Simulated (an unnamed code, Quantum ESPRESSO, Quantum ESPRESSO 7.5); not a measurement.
**Evanescent states of SrZrO3, cubic perovskite type, lattice constant set to 4.305 Å**

Aim: how fast states decay in the gap of SrZrO3, cubic perovskite type, lattice constant set to 4.305 Å.

Program: Quantum ESPRESSO 7.5. Level of theory: plane-wave DFT, PBE, SG15 norm-conserving pseudopotentials (cross-check by the unnamed code with PAW datasets). Results are calculated unless marked as measured.

This is a report of a sequence of runs, with most program output left out.

The structure was built from a prototype and need not be the compound's stable phase.

### Step 1. Set-up

The structure is cubic, space group Pm-3m (No. 221). Conventional cell: a = 4.305 Å, b = 4.305 Å, c = 4.305 Å, α = 90.00°, β = 90.00°, γ = 90.00°. Nearest to Sr lie 12 O at 3.04 Å. Nearest to O lie 2 Zr at 2.15 Å and 4 Sr at 3.04 Å. Nearest to Zr lie 6 O at 2.15 Å. Farther neighbours and most contacts between anions are not listed.

### Step 2. Self-consistent run

pwcond needs a cell whose third axis lies along the current and stands perpendicular to the other two.

The input, scf.in:

```
&control
  prefix = 'scf'
  outdir = './out'
  pseudo_dir = './pseudo'
  calculation = 'scf'
  tprnfor = .true.
/
&system
  ibrav = 0
  nat = 5
  ntyp = 3
  ecutwfc = 60
  ecutrho = 240
  occupations = 'fixed'
  nbnd = 24
/
&electrons
  conv_thr = 1e-09
  mixing_beta = 0.6
  electron_maxstep = 120
/
ATOMIC_SPECIES
  Sr  87.6200  Sr_ONCV_PBE-1.2.upf
  O   15.9990  O_ONCV_PBE-1.2.upf
  Zr  91.2240  Zr_ONCV_PBE-1.2.upf
CELL_PARAMETERS angstrom
  4.30500000000000 0.00000000000000 0.00000000000000
  0.00000000000000 4.30500000000000 0.00000000000000
  0.00000000000000 0.00000000000000 4.30500000000000
ATOMIC_POSITIONS crystal
  Sr  0.000000000000 0.000000000000 0.000000000000
  O   0.500000000000 0.500000000000 0.000000000000
  Zr  0.500000000000 0.500000000000 0.500000000000
  O   0.500000000000 0.000000000000 0.500000000000
  O   0.000000000000 0.500000000000 0.500000000000
K_POINTS automatic
  6 6 6 0 0 0
```

Command:

```bash
> OMP_NUM_THREADS=1 mpirun -n 2 pw.x -nk 2 -in scf.in > scf.out
```

Read from the output:

- free energy: -3451.4275 eV
- valence top, on the run's zero: 7.690 eV
- conduction bottom, on the run's zero: 10.79 eV
- gap by band count: 3.097 eV

The run needed 11 iterations to bring the estimated error under 1e-09 Ry.

### Step 3. Complex band structure

ikind = 0 solves one period of the crystal for all kz, real and complex, at each energy and k across. ewind and epsproj trim the two-dimensional plane-wave basis; nz1 sets the subslabs.

The input, cbs.in:

```
&inputcond
  outdir = './out'
  prefixl = 'scf'
  band_file = 'cbs'
  ikind = 0
  ewind = 4.0
  epsproj = 1e-05
  nz1 = 7
  energy0 = 4.48
  denergy = -0.16
/
4
  0.00000000 0.00000000 1.00000000
  0.50000000 0.00000000 1.00000000
  0.50000000 0.50000000 1.00000000
  0.25000000 0.00000000 1.00000000
41
```

Command:

```bash
> OMP_NUM_THREADS=1 mpirun -n 2 pwcond.x -in cbs.in > cbs.out
```

Numbers from this step:

* peak of the smallest κ at the zone centre: 0.281 Å⁻¹
* energy of the peak at the zone centre: 2.08 eV
* peak of the smallest κ at (1/2, 0): 0.319 Å⁻¹
* peak of the smallest κ at (1/4, 0): 0.31 Å⁻¹

K across = (0, 0) in the cell's reciprocal vectors; values within 0.0025 1/Å of each other count once, columns are sorted by size at each energy, a dash where no further value was kept. Table of Im kz of the slowest decaying states by energy, zero at the highest filled level of the SCF mesh:

```tsv
energy (eV)	decay 1 (Å⁻¹)	decay 2 (Å⁻¹)	decay 3 (Å⁻¹)
-1.92	0.211	0.458	0.949
-1.76	0.127	0.356	0.39
-1.60	0.212	0.301	0.556
-1.44	0.145	0.27	0.686
-1.28	0.314	0.837	0.911
-1.12	0.348	0.901	0.992
-0.96	0.376	0.891	0.966
-0.64	0.247	0.276	0.372
-0.48	0.336	0.382	0.433
-0.32	0.091	0.198	0.378
-0.16	0.135	0.258	0.41
0.00	0.164	0.289	0.435
0.16	0.186	0.309	0.454
0.32	0.205	0.323	0.47
0.48	0.22	0.332	0.476
0.64	0.232	0.338	0.478
0.80	0.243	0.341	0.478
0.96	0.252	0.342	0.477
1.12	0.26	0.34	0.474
1.44	0.271	0.331	0.466
1.60	0.276	0.323	0.461
1.76	0.278	0.313	0.454
1.92	0.28	0.301	0.447
2.08	0.281	0.286	0.439
2.24	0.268	0.28	0.43
2.40	0.247	0.278	0.42
2.56	0.221	0.274	0.409
2.72	0.189	0.268	0.399
2.88	0.146	0.259	0.381
3.04	0.076	0.204	0.246
3.20	0.23	0.366	0.439
3.52	0.177	0.22	0.346
3.68	0.135	0.328	0.336
3.84	0.058	0.326	0.367
4.00	0.314	0.342	0.408
4.16	0.299	0.313	0.381
4.32	0.276	0.279	0.355
4.48	0.237	0.24	0.334
```

K across = (0, 0) in the cell's reciprocal vectors. The Re kz of states that move upwards by energy, zero at the highest filled level of the SCF mesh:

```tsv
energy (eV)	channel 1 (Å⁻¹)	channel 2 (Å⁻¹)	channel 3 (Å⁻¹)	channel 4 (Å⁻¹)
-1.92	-0.589	-0.114	-	-
-1.60	-0.546	-0.546	-0.402	-
-1.44	-0.441	-0.441	-0.345	-
-1.12	-0.330	-0.258	-0.258	-0.254
-0.96	-0.212	-0.169	-0.148	-0.148
-0.64	-0.122	-	-	-
-0.32	-	-	-	-
-0.16	-	-	-	-
0.00	-	-	-	-
0.16	-	-	-	-
0.32	-	-	-	-
0.64	-	-	-	-
0.96	-	-	-	-
1.12	-	-	-	-
1.44	-	-	-	-
1.60	-	-	-	-
1.92	-	-	-	-
2.24	-	-	-	-
2.40	-	-	-	-
2.72	-	-	-	-
2.88	-	-	-	-
3.20	0.105	0.105	0.294	-
3.52	0.221	0.221	-	-
3.68	0.264	0.264	-	-
4.00	0.114	0.343	0.343	-
4.16	0.176	0.380	0.380	-
4.48	0.266	0.456	0.456	-
```

K across = (1/2, 0) in the cell's reciprocal vectors; values within 0.0025 1/Å of each other count once, columns are sorted by size at each energy, a dash where no further value was kept. The Im kz of the slowest decaying states by energy, zero at the highest filled level of the SCF mesh:

```tsv
energy (eV)	decay 1 (Å⁻¹)	decay 2 (Å⁻¹)	decay 3 (Å⁻¹)
-1.92	0.026	0.377	0.762
-1.76	0.091	0.099	0.184
-1.44	0.058	0.379	0.441
-1.28	0.122	0.499	0.531
-0.96	0.404	0.576	0.843
-0.80	0.469	0.603	0.917
-0.64	0.519	0.625	0.89
-0.32	0.146	0.24	0.593
-0.16	0.177	0.285	0.622
0.00	0.2	0.315	0.646
0.32	0.236	0.351	0.533
0.48	0.249	0.361	0.551
0.80	0.271	0.373	0.573
0.96	0.28	0.375	0.579
1.12	0.288	0.374	0.584
1.44	0.301	0.368	0.587
1.60	0.306	0.362	0.587
1.76	0.31	0.354	0.586
2.08	0.317	0.333	0.58
2.24	0.319	0.575	0.715
2.56	0.284	0.323	0.563
2.72	0.261	0.324	0.555
2.88	0.234	0.324	0.547
3.20	0.156	0.323	0.526
3.36	0.084	0.321	0.514
3.52	0.319	0.5	0.67
3.84	0.314	0.468	0.654
4.00	0.311	0.45	0.645
4.32	0.302	0.405	0.6
4.48	0.296	0.377	0.572
```

K across = (1/2, 1/2) in the cell's reciprocal vectors; values within 0.0025 1/Å of each other count once, columns are sorted by size at each energy, a dash where no further value was kept. Table of Im kz of the slowest decaying states by energy, zero at the highest filled level of the SCF mesh:

```tsv
energy (eV)	decay 1 (Å⁻¹)	decay 2 (Å⁻¹)	decay 3 (Å⁻¹)
-1.92	0.103	0.538	0.973
-1.76	0.121	0.559	0.983
-1.60	0.118	0.578	0.991
-1.44	0.091	0.594	0.997
-1.28	0.609	1.00	1.12
-1.12	0.622	1.00	1.08
-0.96	0.068	0.634	1.01
-0.64	0.157	0.654	0.906
-0.48	0.183	0.662	0.82
-0.32	0.205	0.67	0.697
-0.16	0.223	0.462	0.676
0.00	0.106	0.239	0.314
0.16	0.224	0.252	0.622
0.32	0.264	0.296	0.692
0.48	0.275	0.35	0.696
0.64	0.284	0.395	0.7
0.80	0.293	0.432	0.702
0.96	0.3	0.465	0.705
1.12	0.307	0.493	0.706
1.44	0.318	0.538	0.708
1.60	0.323	0.556	0.708
1.76	0.327	0.571	0.708
1.92	0.33	0.583	0.707
2.08	0.333	0.593	0.706
2.24	0.335	0.6	0.704
2.40	0.337	0.605	0.702
2.56	0.338	0.607	0.699
2.72	0.339	0.608	0.695
2.88	0.339	0.606	0.692
3.04	0.339	0.603	0.687
3.20	0.338	0.598	0.682
3.52	0.335	0.583	0.671
3.68	0.333	0.573	0.665
3.84	0.33	0.562	0.647
4.00	0.327	0.549	0.602
4.16	0.323	0.534	0.558
4.32	0.318	0.512	0.518
4.48	0.313	0.463	0.5
```

K across = (1/4, 0) in the cell's reciprocal vectors; values within 0.0025 1/Å of each other count once, columns are sorted by size at each energy, a dash where no further value was kept. Im kz of the slowest decaying states against energy, zero at the highest filled level of the SCF mesh:

```tsv
energy (eV)	decay 1 (Å⁻¹)	decay 2 (Å⁻¹)	decay 3 (Å⁻¹)
-1.92	0.035	0.619	0.676
-1.76	0.1	0.375	0.595
-1.44	0.09	0.468	0.662
-1.28	0.049	0.1	0.108
-0.96	0.407	0.444	0.457
-0.80	0.498	0.508	0.555
-0.64	0.477	0.552	0.559
-0.32	0.132	0.223	0.346
-0.16	0.166	0.272	0.396
0.00	0.191	0.303	0.426
0.32	0.228	0.338	0.463
0.48	0.242	0.348	0.475
0.80	0.265	0.358	0.49
0.96	0.274	0.359	0.494
1.12	0.282	0.358	0.496
1.44	0.295	0.35	0.496
1.60	0.3	0.343	0.494
1.76	0.304	0.334	0.49
2.08	0.31	0.479	0.685
2.24	0.294	0.313	0.472
2.56	0.253	0.316	0.452
2.72	0.226	0.317	0.44
2.88	0.192	0.317	0.426
3.20	0.071	0.317	0.392
3.36	0.317	0.37	0.608
3.52	0.319	0.344	0.587
3.84	0.263	0.339	0.477
4.00	0.202	0.311	0.346
4.32	0.071	0.229	0.338
4.48	0.21	0.326	0.335
```

### Step 4. Complex bands with pwcond.x, with epsproj = 0.001

A sensitivity test on the input.

cbs.w.in, as its differences from the input of step 3:

```diff
@@ -3,6 +3,6 @@
   prefixl = 'scf'
-  band_file = 'cbs'
+  band_file = 'cbs.w'
   ikind = 0
   ewind = 4.0
-  epsproj = 1e-05
+  epsproj = 0.001
   nz1 = 7
```

Command:

```bash
> OMP_NUM_THREADS=1 mpirun -n 2 pwcond.x -in cbs.w.in > cbs.w.out
```

The changed values were drawn from a wide range, not chosen for quality; the comparison shows what they did here together.

Beside the run it was changed from:

```tsv
quantity	this run	unchanged run	difference
peak of the smallest κ at the zone centre (Å⁻¹)	0.281	0.281	0
peak of the smallest κ at (1/2, 0) (Å⁻¹)	0.318	0.319	-0.0010
```

The physical values in this table move by up to 0.31 %.

### Step 5. Complex bands with pwcond.x, with nenergy = 0

One more run, with a changed input.

cbs.bad.in, as its differences from the input of step 3:

```diff
@@ -3,3 +3,3 @@
   prefixl = 'scf'
-  band_file = 'cbs'
+  band_file = 'cbs.bad'
   ikind = 0
@@ -16,2 +16,2 @@
   0.25000000 0.00000000 1.00000000
-41
+0
```

Command:

```bash
> OMP_NUM_THREADS=1 mpirun -n 2 pwcond.x -in cbs.bad.in > cbs.bad.out
```

The run finished, but its numbers are not taken as the system's. The fault: no energies.

### Step 6. Cross-check with the unnamed code

As a check, the same structure is run in the unnamed code.

Level of this step: plane-wave DFT, PBE, unnamed-code PAW (unnamed code).

The input, input.yaml:

```yaml
crystal:
  lattice:
    - [4.305, 0.0, 0.0]
    - [0.0, 4.305, 0.0]
    - [0.0, 0.0, 4.305]
  atoms:
    - { symbol: Sr, position: [0.0, 0.0, 0.0] }
    - { symbol: O, position: [0.5, 0.5, 0.0] }
    - { symbol: Zr, position: [0.5, 0.5, 0.5] }
    - { symbol: O, position: [0.5, 0.0, 0.5] }
    - { symbol: O, position: [0.0, 0.5, 0.5] }
kpoints:
  mp_grid: { grid: [6, 6, 6] }
hamiltonian:
  xc: pbe
scf:
  occupations: { method: fixed }
  convergence: { dr2_threshold: 1.0e-09 }
output:
  transmission:
    leads: [[0, 0]]
    kpoints: [[0, 0], [0.5, 0], [0.5, 0.5], [0.25, 0]]
    e_range: [-1.92, 4.48]
    de: 0.16
```

Command:

```bash
> dft run input.yaml --threads 2 --pin off --max-ram 4096MiB --backend cpu --events-out ev --progress --plain --runs-dir out
```

Wall time 34 s (2 threads); peak memory 0.57 GiB; 44 s of CPU time.

Read from the output:

| Item | Value |
| --- | --- |
| free energy | -9438.8754 eV |
| gap by band count | 3.094 eV |
| symmetry operations | 48 |
| slowest decay at the grid energy nearest mid-gap | 0.2724 Å⁻¹ |
| peak of the smallest κ at the zone centre | 0.2782 Å⁻¹ |
| peak of the smallest κ at (1/2, 0) | 0.3171 Å⁻¹ |
| peak of the smallest κ at (1/4, 0) | 0.3080 Å⁻¹ |
| valence top, on the run's zero | 7.711 eV |

K across = (0, 0) in the cell's reciprocal vectors; values within 0.0025 1/Å of each other count once, columns are sorted by size at each energy, a dash where no further value was kept. Table of Im kz of the slowest decaying states by energy, zero at the highest filled level of the SCF mesh:

```tsv
energy (eV)	decay 1 (Å⁻¹)	decay 2 (Å⁻¹)	decay 3 (Å⁻¹)
-1.92	0.251	0.467	0.948
-1.60	0.195	0.319	0.531
-1.28	0.303	0.801	0.910
-0.96	0.368	0.890	0.969
-0.64	0.229	0.255	0.412
-0.32	0.0727	0.178	0.367
-0.16	0.123	0.251	0.400
0.00	0.155	0.284	0.426
0.16	0.179	0.305	0.447
0.48	0.214	0.329	0.473
0.80	0.239	0.339	0.475
1.12	0.256	0.338	0.472
1.44	0.268	0.329	0.464
1.76	0.276	0.311	0.452
2.08	0.278	0.284	0.437
2.40	0.245	0.275	0.418
2.72	0.188	0.266	0.397
2.88	0.145	0.257	0.379
3.20	0.228	0.365	0.435
3.52	0.177	0.223	0.345
3.84	0.0588	0.325	0.363
4.16	0.297	0.309	0.378
4.48	0.232	0.237	0.332
```

K across = (0, 0) in the cell's reciprocal vectors. Table of Re kz of states that move upwards by energy, zero at the highest filled level of the SCF mesh:

```tsv
energy (eV)	channel 1 (Å⁻¹)	channel 2 (Å⁻¹)	channel 3 (Å⁻¹)	channel 4 (Å⁻¹)
-1.92	-0.621	-0.141	-	-
-1.60	-0.561	-0.561	-0.414	-
-1.44	-0.454	-0.454	-0.356	-
-1.12	-0.361	-0.271	-0.271	-0.263
-0.96	-0.222	-0.211	-0.167	-0.167
-0.64	-0.136	-	-	-
-0.32	-	-	-	-
-0.16	-	-	-	-
0.00	-	-	-	-
0.16	-	-	-	-
0.32	-	-	-	-
0.64	-	-	-	-
0.96	-	-	-	-
1.12	-	-	-	-
1.44	-	-	-	-
1.60	-	-	-	-
1.92	-	-	-	-
2.24	-	-	-	-
2.40	-	-	-	-
2.72	-	-	-	-
2.88	-	-	-	-
3.20	0.106	0.106	0.299	-
3.52	0.221	0.221	-	-
3.68	0.264	0.264	-	-
4.00	0.113	0.342	0.342	-
4.16	0.174	0.379	0.379	-
4.48	0.264	0.455	0.455	-
```

K across = (1/2, 0) in the cell's reciprocal vectors; values within 0.0025 1/Å of each other count once, columns are sorted by size at each energy, a dash where no further value was kept. Im kz of the slowest decaying states against energy, zero at the highest filled level of the SCF mesh:

```tsv
energy (eV)	decay 1 (Å⁻¹)	decay 2 (Å⁻¹)	decay 3 (Å⁻¹)
-1.92	0.0241	0.385	0.770
-1.76	0.164	0.281	0.692
-1.60	0.138	0.292	0.347
-1.44	0.0669	0.386	0.436
-1.28	0.0310	0.403	0.495
-1.12	0.292	0.415	0.539
-0.96	0.391	0.573	0.815
-0.64	0.510	0.623	0.897
-0.48	0.0788	0.142	0.551
-0.32	0.134	0.232	0.586
-0.16	0.168	0.279	0.616
0.00	0.148	0.193	0.310
0.16	0.213	0.303	0.332
0.32	0.230	0.348	0.449
0.48	0.244	0.359	0.546
0.64	0.257	0.366	0.559
0.80	0.267	0.371	0.569
0.96	0.276	0.373	0.576
1.12	0.284	0.372	0.580
1.44	0.298	0.366	0.585
1.60	0.303	0.361	0.585
1.76	0.307	0.353	0.584
1.92	0.311	0.343	0.581
2.08	0.315	0.332	0.578
2.24	0.317	0.573	0.713
2.40	0.302	0.319	0.568
2.56	0.283	0.321	0.561
2.72	0.260	0.321	0.554
2.88	0.233	0.322	0.545
3.04	0.199	0.322	0.535
3.20	0.155	0.321	0.525
3.52	0.318	0.499	0.668
3.68	0.315	0.484	0.660
3.84	0.312	0.468	0.651
4.00	0.309	0.449	0.642
4.16	0.305	0.428	0.629
4.32	0.300	0.405	0.601
4.48	0.295	0.377	0.573
```

K across = (1/2, 1/2) in the cell's reciprocal vectors; values within 0.0025 1/Å of each other count once, columns are sorted by size at each energy, a dash where no further value was kept. Table of Im kz of the slowest decaying states by energy, zero at the highest filled level of the SCF mesh:

```tsv
energy (eV)	decay 1 (Å⁻¹)	decay 2 (Å⁻¹)	decay 3 (Å⁻¹)
-1.92	0.0959	0.535	0.971
-1.76	0.119	0.556	0.981
-1.44	0.0963	0.591	0.995
-1.28	0.606	1.000	1.13
-0.96	0.0379	0.631	1.01
-0.80	0.109	0.642	0.985
-0.64	0.147	0.651	0.920
-0.32	0.198	0.667	0.725
-0.16	0.217	0.526	0.674
0.00	0.0176	0.0620	0.233
0.32	0.260	0.276	0.690
0.48	0.271	0.333	0.694
0.80	0.289	0.419	0.700
0.96	0.297	0.452	0.703
1.12	0.304	0.481	0.704
1.44	0.315	0.527	0.706
1.60	0.320	0.546	0.706
1.76	0.324	0.561	0.706
2.08	0.330	0.584	0.704
2.24	0.333	0.591	0.702
2.56	0.336	0.599	0.697
2.72	0.336	0.600	0.694
2.88	0.337	0.599	0.690
3.20	0.336	0.591	0.681
3.36	0.335	0.585	0.675
3.52	0.333	0.577	0.669
3.84	0.328	0.556	0.656
4.00	0.325	0.543	0.613
4.32	0.317	0.512	0.521
4.48	0.312	0.472	0.494
```

K across = (1/4, 0) in the cell's reciprocal vectors; values within 0.0025 1/Å of each other count once, columns are sorted by size at each energy, a dash where no further value was kept. Im kz of the slowest decaying states against energy, zero at the highest filled level of the SCF mesh:

```tsv
energy (eV)	decay 1 (Å⁻¹)	decay 2 (Å⁻¹)	decay 3 (Å⁻¹)
-1.92	0.0452	0.625	0.682
-1.60	0.123	0.478	0.523
-1.28	0.0225	0.0537	0.0808
-0.96	0.397	0.430	0.511
-0.64	0.498	0.544	0.554
-0.32	0.119	0.213	0.329
-0.16	0.157	0.266	0.385
0.00	0.184	0.298	0.419
0.16	0.205	0.320	0.442
0.48	0.237	0.346	0.470
0.80	0.261	0.356	0.486
1.12	0.278	0.357	0.493
1.44	0.291	0.349	0.493
1.76	0.301	0.333	0.488
2.08	0.308	0.477	0.683
2.40	0.274	0.312	0.461
2.72	0.224	0.314	0.438
2.88	0.191	0.315	0.425
3.20	0.0691	0.315	0.391
3.52	0.316	0.343	0.586
3.84	0.264	0.333	0.477
4.16	0.230	0.340	0.479
4.48	0.209	0.323	0.334
```

### Step 7. By hand

T falls as exp(−2κd). With κ = 0.274 1/Å, 10 Å of barrier pass exp(−2 × 0.274 × 10) = 0.0041 of that channel, interfaces aside.

### Step 8. What came out

| Property | Result |
| --- | --- |
| gap on the SCF mesh | 3.10 eV |
| smallest κ at mid-gap among the four k points, at the zone centre | 0.274 Å⁻¹ |
| peak of the smallest κ in the stop band at the zone centre | 0.281 Å⁻¹ |
| peak of the smallest κ in the stop band at (1/2, 0) | 0.319 Å⁻¹ |
| peak of the smallest κ in the stop band at (1/4, 0) | 0.310 Å⁻¹ |
| energy of the peak at the zone centre, over the highest filled level | 2.08 eV |
| peak at the zone centre by the unnamed code | 0.278 Å⁻¹ |

With a gap of 3.10 eV on the mesh, the smallest κ at mid-gap among the four k points, at the zone centre is 0.274 Å⁻¹ (PBE, SG15 norm-conserving). For a barrier with the Fermi level at mid-gap the slowest state found, at the zone centre, loses a factor of ten in probability every 4.2 Å or so. Stop bands away from the zone centre are mostly wider than the gap, so their peaks can lie above the conduction bottom. At the zone centre pwcond's peak is 0.281 and the unnamed code's 0.278 1/Å, 1 % apart. A semilocal gap is too small, often by a third to a half and by more in narrow-gap crystals, so real barriers decay faster. Spin-orbit coupling is left out; depending on the atoms that carry the levels of interest, it can split and shift them by tens to hundreds of meV.

[Logs are printed without paths, hosts, clocks, repeated set-up lines and the standing remarks that a program may print on its own settings, such as how far it seeks lower states.]

[Hosts, paths, dates, database ids (printed as entryN), source tags and the programs' standing remarks are cut or masked in the printed files.]

[Maps of the electrostatic potential energy from the unnamed code leave out the sawtooth potential of an applied field or a dipole correction, so their vacuum need not be flat; planar profiles and work functions include it.]
